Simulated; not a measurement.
**The stack of 1T-PtSe2 under 1T-FeI2, shifted by two thirds of the diagonal between two gates**

The cell holds 6 atoms: 2 Se, 1 Pt, 2 I and 1 Fe. Cell: a = 3.797 Å, b = 3.797 Å, c = 48.268 Å, α = 90.0°, β = 90.0°, γ = 120.0°. Regions: layer 1: 1T-PtSe2, 3 atoms (2 Se and 1 Pt); layer 2: 1T-FeI2, 3 atoms (2 I and 1 Fe). Vacuum lies along c.

| Quantity | Value |
| --- | --- |
| method | plane-wave DFT, PBE-D3(BJ), built-in PAW (and 1 further level or step) |
| program | unnamed code |
| settings of one run | cutoff 420 eV, 24×24×1 k-mesh, Fermi-Dirac occupations, smearing width 0.02585 eV, collinear spin, 2 layers, stack of 1T-PtSe2 under 1T-FeI2, shifted by two thirds of the diagonal, gates two, opposite, displacement field 0, PAW set soft 2, distance from the layer to a gate 4 Å, starting moments 0 0 0 0.17 3.37 0.17 μB |
| cost | 8 runs, 16 min in all on 8 threads of Intel Xeon 6975P-C (Granite Rapids), shared host (the runs of this entry) |
| notes | The run is spin-polarised, with a total moment of 4.00 μB a cell (absolute 4.04). The program’s warnings: dispersion switch in reach and xc potential rough in thin density. Spin-orbit coupling is left out, which matters for the bands of elements this heavy. |
| gap with uncharged gates | none |
| electrostatic distance between the gates | 6.87 Å |
| geometric distance between the gates | 17.7 Å |
| gap at 4.34 V/nm | none |

The stack has no gap, with or without a field of 4.3 V/nm. The layers screen the field: the voltage is that of a vacuum gap 10.8 Å narrower than the real distance.

[Hosts, paths, dates, database ids (printed as entryN), source tags and the programs' standing remarks are cut or masked in the printed files.]

[Maps of the electrostatic potential energy from the program leave out the sawtooth potential of an applied field or a dipole correction, so their vacuum need not be flat; planar profiles and work functions include it.]
